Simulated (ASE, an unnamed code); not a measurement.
# Twisted Janus MoSSe bilayer, 38.21° (42 atoms): cost and accuracy of settings, part 2 of 3

Aim: see how far forces, energy and gap of twisted Janus MoSSe bilayer, 38.21° (42 atoms) move when the settings change, and what each change costs. A setting counts as converged where the r.m.s. difference of forces stays under 1 % of the r.m.s. force.

unnamed code; Kohn-Sham DFT, PBE+D3(BJ), PAW (set soft_2), plane waves.

The cell: 14 Mo, 14 S and 14 Se. Beside vacuum, support functions can miss their usual error bounds without a warning. Sampling is at Γ alone, for a cell whose shortest periodic width is 7 Å.

So far. Step 3 (Charge -1 (smearing 0.025 eV, spin polarised)): Forces differ from the reference by 59 meV/Å r.m.s., 28 % of their size. It took 1.6 times the reference's time (shared host, so rough). The charged cell sits on a uniform background, and 12 levels, counted over both spins, are partly filled, with a moment of 0.00 μB; smearing, self-interaction or a start without moments can each leave the charge so.

**4. Own harder PAW set (580 eV)**

Another set of potentials is tried, to see how much of the result hangs on them. Both sets freeze the same number of core electrons. Besides, the cutoff goes from 420 to 580 eV.

This step: Kohn-Sham DFT, PBE+D3(BJ), PAW (dft set), plane waves (unnamed code).

File input.yaml:

```yaml
crystal:
  lattice:
    - [8.5193, 0.0, 0.0]
    - [-4.25965, 7.37793, 0.0]
    - [0.0, 0.0, 23.69]
  atoms:
    [... the 42 atom lines of step 2 ...]
kpoints:
  mp_grid: { grid: [1, 1, 1] }
hamiltonian:
  xc: pbe
  dispersion: d3bj
  pseudopotentials: { kind: paw, source: dft }
scf:
  occupations: { method: fixed }
output:
  forces: true
  populations: true
  dos:
    method: { smearing: { sigma: 0.08 } }
    de: 0.1
    projected:
      site_lists:
        Mo: [Mo]
        S: [S]
        Se: [Se]
        layer_1: [0, 1, 2, 3, 4, 5, 6, 7, 8, 9, 10, 11, 12, 13, 14, 15, 16, 17, 18, 19, 20]
        layer_2: [21, 22, 23, 24, 25, 26, 27, 28, 29, 30, 31, 32, 33, 34, 35, 36, 37, 38, 39, 40, 41]
  eigenvalues: true
```

Run with:

```bash
$ dft run input.yaml --threads 8 --pin off --max-ram 15872MiB --backend cpu --events-out ev --progress --plain --runs-dir out
```

Numbers of over 12 decimals in the logs are rounded to 6 here.

What it wrote:

```text
[...]
Crystal: 42 atoms, lattice volume = 1489.030 Å³
Basis set: ecut = 580 eV, 47253 PW (Γ), exchange–correlation on 150×150×432 points (8 copies of the dense FFT grid, shifted against one another)
Bands: 303, of which v1, the nominal top of the filled ones, is band 252 counted from 1 (251 counted from 0)
Symmetry: 1 space group operations
[...]
k-points: 1
[...]
SCF iter   1: F=—  HF=-158659.049212 eV  |F-HF|=—  |Δ(HF+E_count)|=         —  Δρ=5.77e-2  dr2=7.34e1  ethr=3.10e-3  ⟨swp⟩=5.0  Hψ=1082  notcnv=0  defer=45
[...]
SCF iter  15: F=—  HF=-158642.104929 eV  |F-HF|=—  |Δ(HF+E_count)|=   7.91e-8  Δρ=3.68e-6  dr2=7.80e-7  ethr=5.98e-10  ⟨swp⟩=2.0  Hψ=349  notcnv=0  defer=46
SCF iter  16: F=-158642.104929 eV  HF=-158642.104929 eV  |F-HF|=5.47e-9  |Δ(HF+E_count)|=   5.11e-8  Δρ=1.20e-6  dr2=3.78e-8  ethr=1.98e-11  ⟨swp⟩=15.0  Hψ=1793  notcnv=0
SCF 1 converged in 16 iterations: F = -158642.104929 eV  dr2 = 3.78e-8
[...]
SCF converged after 16 iterations
Free energy (F): -158642.104929 eV
[...]
Internal energy: -158642.104929 eV  (E = F + TS)
E sigma→0 (E₀):  -158642.104929 eV
Fermi energy:    3.980884 eV
[...]
Σ components = -158642.104929   (vs F -158642.104929, Δ=0.00e0)
--- Forces (eV/Å), atoms counted from 1 ---
  atom   1  Mo     0.14523442     0.15348027     0.50776797
  atom   2  S      0.07955868     0.15357226    -0.03287609
  atom   3  Se     0.10507906    -0.07504551    -0.40718881
  atom   4  Mo    -0.29552785    -0.06272938     0.33614533
[...]
atom  42  Se     0.01399442     0.06075188     0.08942631
  max |Σ_I F_I| component: 2.86e-5 eV/Å
--- Band table (eV) ---
[...]
--- Löwdin populations: 42 sites ---
  site symbol       q [e]
     0     Mo     13.7444
     1      S      6.0707
     2     Se     16.0079
[...]
41     Se     16.0213
  spilling = 0.004992 (of n_electrons = 504.000000)
```

Wall time 20 s (8 threads of AMD EPYC 7R43, shared host); peak memory 2.9 GiB.

Keys that differ from the reference: hamiltonian.pseudopotentials.kind = "paw" and hamiltonian.pseudopotentials.source = "dft".

Forces differ from the reference by 1.7 meV/Å r.m.s., 0.82 % of their size.

**5. Support functions high**

With localised support functions most steps grow linearly with size, though the diagonalisation grows faster unless the density matrix is cut; this run measures error and cost at this size.

This step: Kohn-Sham DFT, PBE+D3(BJ), PAW (set soft_2), localised support functions (high) (unnamed code).

input.yaml, as its differences from that of step 4:

```diff
@@ -12,5 +12,7 @@
   dispersion: d3bj
-  pseudopotentials: { kind: paw, source: dft }
 scf:
   occupations: { method: fixed }
+  eigensolver: { kind: { support_functions: { accuracy: high } } }
+  mixing: { beta: 0.2 }
+  max_iter: 150
 output:
@@ -19,3 +21,3 @@
   dos:
-    method: { smearing: { sigma: 0.08 } }
+    method: { smearing: { sigma: 0.1 } }
     de: 0.1
```

What it wrote:

```text
Warning: scf.eigensolver.kind.support_functions: disabling space-group detection — the functions' gradient is summed over unrotated k-points, so no spatial operation reduces the k-mesh or symmetrises the density; time reversal is kept, so that k and −k are solved as one point where they differ and the mesh holds both, and exact exchange and, on two spinor components, a DFT+U term hold to it where the run has them: [...]
settings of this run that can trade accuracy for cost: scf.eigensolver.kind.support_functions [...]
[...]
Crystal: 42 atoms, lattice volume = 1489.030 Å³
Basis set: ecut = 420 eV, 29173 PW (Γ), exchange–correlation on 120×120×360 points (8 copies of the dense FFT grid, shifted against one another)
Bands: 303, of which v1, the nominal top of the filled ones, is band 252 counted from 1 (251 counted from 0)
Symmetry: 1 space group operations
k-points: 1
[...]
SCF iter   1: F=—  HF=-158629.362394 eV  |F-HF|=—  |Δ(HF+E_count)|=         —  Δρ=5.42e-2  dr2=7.14e1  ethr=1.00e-1
[...]
SCF iter  31: F=—  HF=-158630.210019 eV  |F-HF|=—  |Δ(HF+E_count)|=   6.80e-6  Δρ=1.16e-7  dr2=4.07e-10  ethr=1.00e-12  κ⁻¹=1.0e-4(r=7)
SCF iter  32: F=-158630.210025 eV  HF=-158630.210025 eV  |F-HF|=6.58e-9  |Δ(HF+E_count)|=   6.00e-6  Δρ=8.97e-8  dr2=2.80e-10  ethr=1.00e-12
SCF 1 converged in 32 iterations: F = -158630.210250 eV  dr2 = 2.80e-10
[...]
output.dos: on the support functions the solved levels are converged up to 2.469 eV from the Fermi level, so that the curves end at 1.903 eV, below the run's highest bands: a larger scf.n_extra_bands or scf.max_iter (beside forces or a stress its default or more) can extend them
SCF converged after 32 iterations
Stability not checked: this state was not tested for a lower state beside it, because the mixer in use, unlike msr1, does not test its closes by its own steps (another_mixer; see scf.mixing.algorithm and scf.lower_state_search)
Free energy (F): -158630.210250 eV
[...]
Internal energy: -158630.210250 eV  (E = F + TS)
E sigma→0 (E₀):  -158630.210250 eV
Fermi energy:    3.788596 eV
[...]
Σ components = -158630.210250   (vs F -158630.210250, Δ=0.00e0)
--- Forces (eV/Å), atoms counted from 1 ---
  atom   1  Mo     0.14527444     0.15345844     0.51036200
  atom   2  S      0.07950428     0.15345976    -0.03742143
  atom   3  Se     0.10500530    -0.07506466    -0.40520577
  atom   4  Mo    -0.29535552    -0.06266272     0.33883921
[...]
atom  42  Se     0.01397862     0.06077615     0.09131082
  max |Σ_I F_I| component: 3.75e-4 eV/Å
--- Band table (eV) ---
[...]
--- Löwdin populations: 42 sites ---
  site symbol       q [e]
     0     Mo     13.7249
     1      S      6.0755
     2     Se     16.0195
[...]
41     Se     16.0323
  spilling = 0.005080 (of n_electrons = 504.000000)
[...]
```

Run time: 5.6 min. Hardware: 8 threads; peak memory 5.9 GiB; 43 min of CPU time.

The program notes that the band table was not solved further than the SCF left it and it switched symmetry off.

Keys that differ from the reference: support_functions.accuracy = "high", scf.max_iter = 150 and scf.mixing.beta = 0.2.

Forces differ from the reference by 0.55 meV/Å r.m.s., 0.27 % of their size, well within a tolerance of 1 %; the energy by -0.72 meV/atom. It took 5.6 min and 32 cycles; the reference's time can't be set against it, since the two runs asked for unlike analyses.

**6. Cutoff 200 eV**

The basis is cut, and this run measures the price in accuracy. It goes from 420 to 200 eV.

This step: Kohn-Sham DFT, PBE+D3(BJ), PAW (set soft_2), plane waves (unnamed code).

input.yaml, the sections that differ from step 5:

```yaml
scf:
  occupations: { method: fixed }
output:
  forces: true
  populations: true
  dos:
    method: { smearing: { sigma: 0.08 } }
    de: 0.1
    projected:
      site_lists:
        Mo: [Mo]
        S: [S]
        Se: [Se]
        layer_1: [0, 1, 2, 3, 4, 5, 6, 7, 8, 9, 10, 11, 12, 13, 14, 15, 16, 17, 18, 19, 20]
        layer_2: [21, 22, 23, 24, 25, 26, 27, 28, 29, 30, 31, 32, 33, 34, 35, 36, 37, 38, 39, 40, 41]
  eigenvalues: true
basis:
  ecutwfc: "200 eV"
# crystal, kpoints, hamiltonian: as in step 5
```

What it wrote:

```text
Warning: basis.ecutwfc = 200 eV is below the records' recommended 420 eV, and the density's cutoff is lower with it unless basis.ecutrho_ratio is high enough to keep the records' density cutoff: compare with a run at a higher cutoff
[...]
Crystal: 42 atoms, lattice volume = 1489.030 Å³
Basis set: ecut = 200 eV, 9511 PW (Γ), exchange–correlation on 80×80×240 points (8 copies of the dense FFT grid, shifted against one another)
Bands: 303, of which v1, the nominal top of the filled ones, is band 252 counted from 1 (251 counted from 0)
Symmetry: 1 space group operations
[...]
k-points: 1
[...]
SCF iter   1: F=—  HF=-158544.712651 eV  |F-HF|=—  |Δ(HF+E_count)|=         —  Δρ=3.14e-2  dr2=1.27e1  ethr=1.77e-3  ⟨swp⟩=5.0  Hψ=969  notcnv=0  defer=45
[...]
SCF iter  15: F=-158533.123021 eV  HF=-158533.123021 eV  |F-HF|=6.87e-8  |Δ(HF+E_count)|=   1.18e-7  Δρ=4.61e-7  dr2=7.38e-9  ethr=1.98e-11  ⟨swp⟩=4.0  Hψ=658  notcnv=0
SCF 1 converged in 15 iterations: F = -158533.123021 eV  dr2 = 7.38e-9
[...]
SCF converged after 15 iterations
Free energy (F): -158533.123021 eV
[...]
Internal energy: -158533.123021 eV  (E = F + TS)
E sigma→0 (E₀):  -158533.123021 eV
Fermi energy:    3.693416 eV
[...]
--- Forces (eV/Å), atoms counted from 1 ---
  atom   1  Mo     0.20191206     0.19705485     0.81528894
  atom   2  S      0.07308629     0.13844820    -0.21689394
  atom   3  Se     0.10533831    -0.10179955    -0.52699459
  atom   4  Mo    -0.26465244    -0.07160350     0.64255188
  atom   5  S     -0.13086495    -0.27087798    -0.12855731
  atom   6  Se     0.00516401     0.03554273    -0.39677927
  atom   7  Mo    -0.30099295     0.16370575     0.30377323
  atom   8  S      0.15970509    -0.15092247     0.01588785
  atom   9  Se     0.06673213     0.06390040    -0.35372092
  atom  10  Mo    -0.09864926     0.03848590     0.48281171
  atom  11  S      0.17365553     0.08831868    -0.46303866
  atom  12  Se     0.29306160    -0.16972555    -0.14412208
  atom  13  Mo    -0.09000819    -0.13814559     0.08870812
  atom  14  S     -0.08509722     0.19553167    -0.23986589
[...]
atom  41  S     -0.02205628    -0.09790666    -0.10931738
  atom  42  Se     0.01086229     0.03625247    -0.02188438
  max |Σ_I F_I| component: 9.97e-6 eV/Å
--- Band table (eV) ---
[...]
--- Löwdin populations: 42 sites ---
  site symbol       q [e]
     0     Mo     13.7351
     1      S      6.0677
     2     Se     16.0252
[...]
41     Se     16.0393
  spilling = 0.004835 (of n_electrons = 504.000000)
```

Wall time 5.3 s (8 threads); peak memory 0.88 GiB.

The program notes that the cutoff lies under the one recommended for these potentials.

Forces differ from the reference by 130 meV/Å r.m.s., 62 % of their size, far over a tolerance of 1 %; the energy by +2311 meV/atom and the gap by +0.060 eV. The setting is coarser than the default on purpose.

**7. Isolated slab (cell lengthened by the program)**

Periodic images along the normal couple through the vacuum; this run cuts them off.

input.yaml, as its differences from that of step 6:

```diff
@@ -7,2 +7,3 @@
     [... the 42 atom lines of step 2 ...]
+  periodic: [true, true, false]
 kpoints:
@@ -16,5 +17,5 @@
   forces: true
-  populations: true
+  populations: intrinsic
   dos:
-    method: { smearing: { sigma: 0.08 } }
+    method: { smearing: { sigma: 0.15 } }
     de: 0.1
@@ -28,3 +29,4 @@
   eigenvalues: true
-basis:
-  ecutwfc: "200 eV"
+  write_density: true
+  write_potential: true
+  volumetric_format: npy
```

What it wrote:

```text
Warning: crystal.periodic: the lattice vector that does not repeat stood 0.000° off the slab's normal, 23.690 Å along it as the deck builds it. The run solves the slab on a vector along the normal, 43.267 Å long, with every atom where it was (on the deck's vector they left 13.96 Å outside them, and the widest stretch free of ions among them is 3.20 Å). [...]
crystal.periodic: the lattice vector that does not repeat stood 0.000° off the slab's normal, 23.690 Å along it as the deck builds it. The run solves the slab on a vector along the normal, 43.267 Å long, with every atom where it was (on the deck's vector they left 13.96 Å outside them, [...]
[...]
Crystal: 42 atoms, lattice volume = 2719.510 Å³
Basis set: ecut = 420 eV, 53347 PW (Γ), exchange–correlation on 120×120×600 points (8 copies of the dense FFT grid, shifted against one another)
Bands: 303, of which v1, the nominal top of the filled ones, is band 252 counted from 1 (251 counted from 0)
Symmetry: 1 space group operations
[...]
k-points: 1
[...]
SCF iter   1: F=—  HF=-158630.167670 eV  |F-HF|=—  |Δ(HF+E_count)|=         —  Δρ=3.85e-3  dr2=1.76e0  ethr=1.77e-3  ⟨swp⟩=7.0  Hψ=1291  notcnv=0  defer=45
[...]
SCF iter  14: F=—  HF=-158630.117700 eV  |F-HF|=—  |Δ(HF+E_count)|=   7.16e-8  Δρ=1.46e-6  dr2=1.64e-7  ethr=1.98e-11  ⟨swp⟩=13.0  Hψ=2300  notcnv=0
SCF iter  15: F=-158630.117700 eV  HF=-158630.117700 eV  |F-HF|=1.41e-8  |Δ(HF+E_count)|=   1.11e-8  Δρ=6.14e-7  dr2=1.40e-8  ethr=1.98e-11  ⟨swp⟩=10.0  Hψ=2189  notcnv=0
SCF 1 converged in 15 iterations: F = -158630.117700 eV  dr2 = 1.40e-8
[...]
SCF converged after 15 iterations
Free energy (F): -158630.117700 eV
[...]
Internal energy: -158630.117700 eV  (E = F + TS)
E sigma→0 (E₀):  -158630.117700 eV
Fermi energy:    -5.189113 eV
[...]
Σ components = -158630.117700   (vs F -158630.117700, Δ=0.00e0)
--- Forces (eV/Å), atoms counted from 1 ---
  atom   1  Mo     0.14581968     0.15290056     0.49908284
  atom   2  S      0.07911042     0.15344461    -0.03081896
  atom   3  Se     0.10503996    -0.07482132    -0.40001837
  atom   4  Mo    -0.29529600    -0.06295364     0.33080373
[...]
atom  42  Se     0.01402333     0.06042787     0.09452400
  max |Σ_I F_I| component: 4.33e-5 eV/Å
--- Band table (eV) ---
[...]
° read free of the cell's end (the report's vacuum.weakly_bound_levels)
--- intrinsic populations: 42 sites ---
  site symbol       q [e]
     0     Mo     13.7999
     1      S      6.1252
     2     Se     16.0786
[...]
41     Se     16.0898
  spilling = 0.000000 (of n_electrons = 504.000000)
```

Elapsed: 29 s, on 8 threads; peak memory 2.9 GiB.

The program notes that it set the height of the cell itself.

Forces differ from the reference by 4.2 meV/Å r.m.s., 2.0 % of their size; the energy by +1.5 meV/atom and the gap by -0.10 eV. It took 1.8 times the reference's time (shared host, so rough).

Numbers from this run:

| Quantity | Value |
| --- | --- |
| free energy | -158630.1177 eV |
| free energy per atom | -3776.9076 eV/atom |
| SCF cycles | 15 |
| r.m.s. force component | 0.2076 eV/Å |
| longest force | 0.886 eV/Å |
| Fermi energy | -5.189 eV |
| gap (highest filled to lowest empty level) | 1.086 eV |
| potential 4.5 Å over the upper face | 5.94 eV |
| potential 4.5 Å under the lower face | 4.438 eV |

Length of the force by element:

```csv
element,coordination,atoms,mean length of the force (eV/Å),spread,least,most
Mo,all,14,0.429,0.163,0.163,0.886
S,all,14,0.279,0.109,0.0642,0.471
Se,all,14,0.274,0.112,0.0822,0.425
```

Intrinsic-atomic-orbital charges by element:

```csv
element,coordination,atoms,mean charge (e),spread,least,most
Mo,all,14,0.203,0.0029,0.200,0.211
S,all,14,-0.118,0.0063,-0.131,-0.108
Se,all,14,-0.0849,0.0045,-0.0924,-0.0786
```

By region:

```csv
region,atoms,mean length of the force (eV/Å),net charge (e)
layer 1,21,0.361,-0.02
layer 2,21,0.293,0.02
```

States in the cell by windows of 1 eV, zero at the Fermi level; the larger projections on atomic orbitals stand beside the total:

```csv
from (eV),to (eV),total,layer 1,layer 2,Mo d,S p,Se p,S s
-14,-13,24.9,22.0,2.8,2.0,0.3,0.5,9.1
-13,-12,27.0,3.8,23.2,3.0,0.4,0.4,12.2
-12,-7,0.0,0.0,0.0,0.0,0.0,0.0,0.0
-7,-6,5.8,5.5,0.2,1.8,1.7,1.8,0.1
-6,-5,33.6,20.0,13.2,10.5,9.9,10.9,0.3
-5,-4,33.0,17.7,14.9,8.6,11.0,10.5,0.7
-4,-3,33.0,11.8,20.9,11.1,11.8,7.8,0.8
-3,-2,40.3,24.6,15.0,12.1,12.3,14.0,0.3
-2,-1,34.2,15.4,18.4,14.5,8.5,9.9,0.3
-1,0,15.0,1.5,13.3,9.0,3.2,2.3,0.1
0,1,2.8,1.8,1.0,1.7,0.5,0.5,0.0
1,2,35.0,24.7,9.2,22.9,4.0,5.8,0.2
2,3,40.9,16.0,23.4,22.7,8.6,7.0,0.4
```

With fixed occupations the program's Fermi level is the highest filled level; weight inside the gap is the broadening of levels at its edges.

Between -26 and -14 eV lie 4 more states.

The stored curve holds about 252 of the 504 electrons; the rest, give or take the few that broadening carries across the Fermi level, lie in deeper levels below its range.

The levels nearest the highest filled one (over half full), pooled over k-points and spins:

```csv
level less the highest filled one (eV),occupation
-0.696,2
-0.669,2
-0.648,2
-0.643,2
-0.627,2
0,2
1.09,0
1.09,0
1.10,0
1.11,0
1.13,0
1.14,0
```

Planar average of the electrostatic potential energy along the normal, with the Fermi level as zero, after a running mean with a triangular window 4 Å wide at its base:

```csv
height (Å),potential energy (eV)
0.0,4.44
1.3,4.44
2.5,4.44
3.7,4.39
4.9,3.34
6.2,-1.03
7.4,-6.98
8.7,-11.23
9.8,-8.28
11.1,-1.15
12.3,0.21
13.6,-4.96
14.9,-10.12
16.0,-8.71
17.3,-1.31
18.5,4.07
19.8,5.88
20.9,5.94
22.2,5.94
23.4,5.94
24.7,5.94
25.8,5.94
27.1,5.94
28.3,5.94
29.6,5.94
30.9,5.94
32.0,5.84
33.3,5.29
34.5,4.68
35.8,4.44
36.9,4.44
38.2,4.44
39.4,4.44
40.7,4.44
41.8,4.44
43.1,4.44
```

**8. Dispersion D4**

One dispersion term is swapped for another; the reference holds D3(BJ). Such a term doesn't depend on the density, so the levels stay.

This step: Kohn-Sham DFT, PBE+D4, PAW (set soft_2), plane waves (unnamed code).

input.yaml, as its differences from that of step 7:

```diff
@@ -7,3 +7,2 @@
     [... the 42 atom lines of step 2 ...]
-  periodic: [true, true, false]
 kpoints:
@@ -12,3 +11,3 @@
   xc: pbe
-  dispersion: d3bj
+  dispersion: d4
 scf:
@@ -17,3 +16,3 @@
   forces: true
-  populations: intrinsic
+  populations: true
   dos:
@@ -29,4 +28 @@
   eigenvalues: true
-  write_density: true
-  write_potential: true
-  volumetric_format: npy
```

What it wrote:

```text
[...]
Crystal: 42 atoms, lattice volume = 1489.030 Å³
Basis set: ecut = 420 eV, 29173 PW (Γ), exchange–correlation on 120×120×320 points (8 copies of the dense FFT grid, shifted against one another)
Bands: 303, of which v1, the nominal top of the filled ones, is band 252 counted from 1 (251 counted from 0)
Symmetry: 1 space group operations
[...]
k-points: 1
[...]
SCF iter   1: F=—  HF=-158630.651791 eV  |F-HF|=—  |Δ(HF+E_count)|=         —  Δρ=4.63e-3  dr2=7.98e-1  ethr=1.77e-3  ⟨swp⟩=5.0  Hψ=995  notcnv=0  defer=45
[...]
SCF iter  12: F=—  HF=-158630.651225 eV  |F-HF|=—  |Δ(HF+E_count)|=   4.70e-7  Δρ=2.11e-6  dr2=1.28e-7  ethr=1.98e-11  ⟨swp⟩=15.0  Hψ=1655  notcnv=0
SCF iter  13: F=-158630.651225 eV  HF=-158630.651225 eV  |F-HF|=7.68e-9  |Δ(HF+E_count)|=   8.99e-8  Δρ=1.14e-6  dr2=4.01e-8  ethr=1.98e-11  ⟨swp⟩=4.0  Hψ=843  notcnv=0
SCF 1 converged in 13 iterations: F = -158630.651225 eV  dr2 = 4.01e-8
[...]
SCF converged after 13 iterations
Free energy (F): -158630.651225 eV
[...]
Internal energy: -158630.651225 eV  (E = F + TS)
E sigma→0 (E₀):  -158630.651225 eV
Fermi energy:    3.788546 eV
[...]
Σ components = -158630.651225   (vs F -158630.651225, Δ=0.00e0)
--- Forces (eV/Å), atoms counted from 1 ---
  atom   1  Mo     0.14542512     0.15348260     0.51115448
  atom   2  S      0.07984577     0.15326251    -0.06280181
  atom   3  Se     0.10501961    -0.07496961    -0.39475668
  atom   4  Mo    -0.29524023    -0.06267761     0.33987867
[...]
atom  42  Se     0.01454112     0.06093585     0.10631421
  max |Σ_I F_I| component: 9.12e-5 eV/Å
--- Band table (eV) ---
[...]
--- Löwdin populations: 42 sites ---
  site symbol       q [e]
     0     Mo     13.7250
     1      S      6.0754
     2     Se     16.0195
[...]
41     Se     16.0323
  spilling = 0.005078 (of n_electrons = 504.000000)
```

The job ended after 11 s (8 threads; peak memory 1.7 GiB).

Forces differ from the reference by 11 meV/Å r.m.s., 5.3 % of their size.

(Continued in part 3 of 3.)

[Logs are printed without paths, hosts, clocks, repeated set-up lines and the standing remarks that a program may print on its own settings, such as how far it seeks lower states.]

[Hosts, paths, dates, database ids (printed as entryN), source tags and the programs' standing remarks are cut or masked in the printed files.]
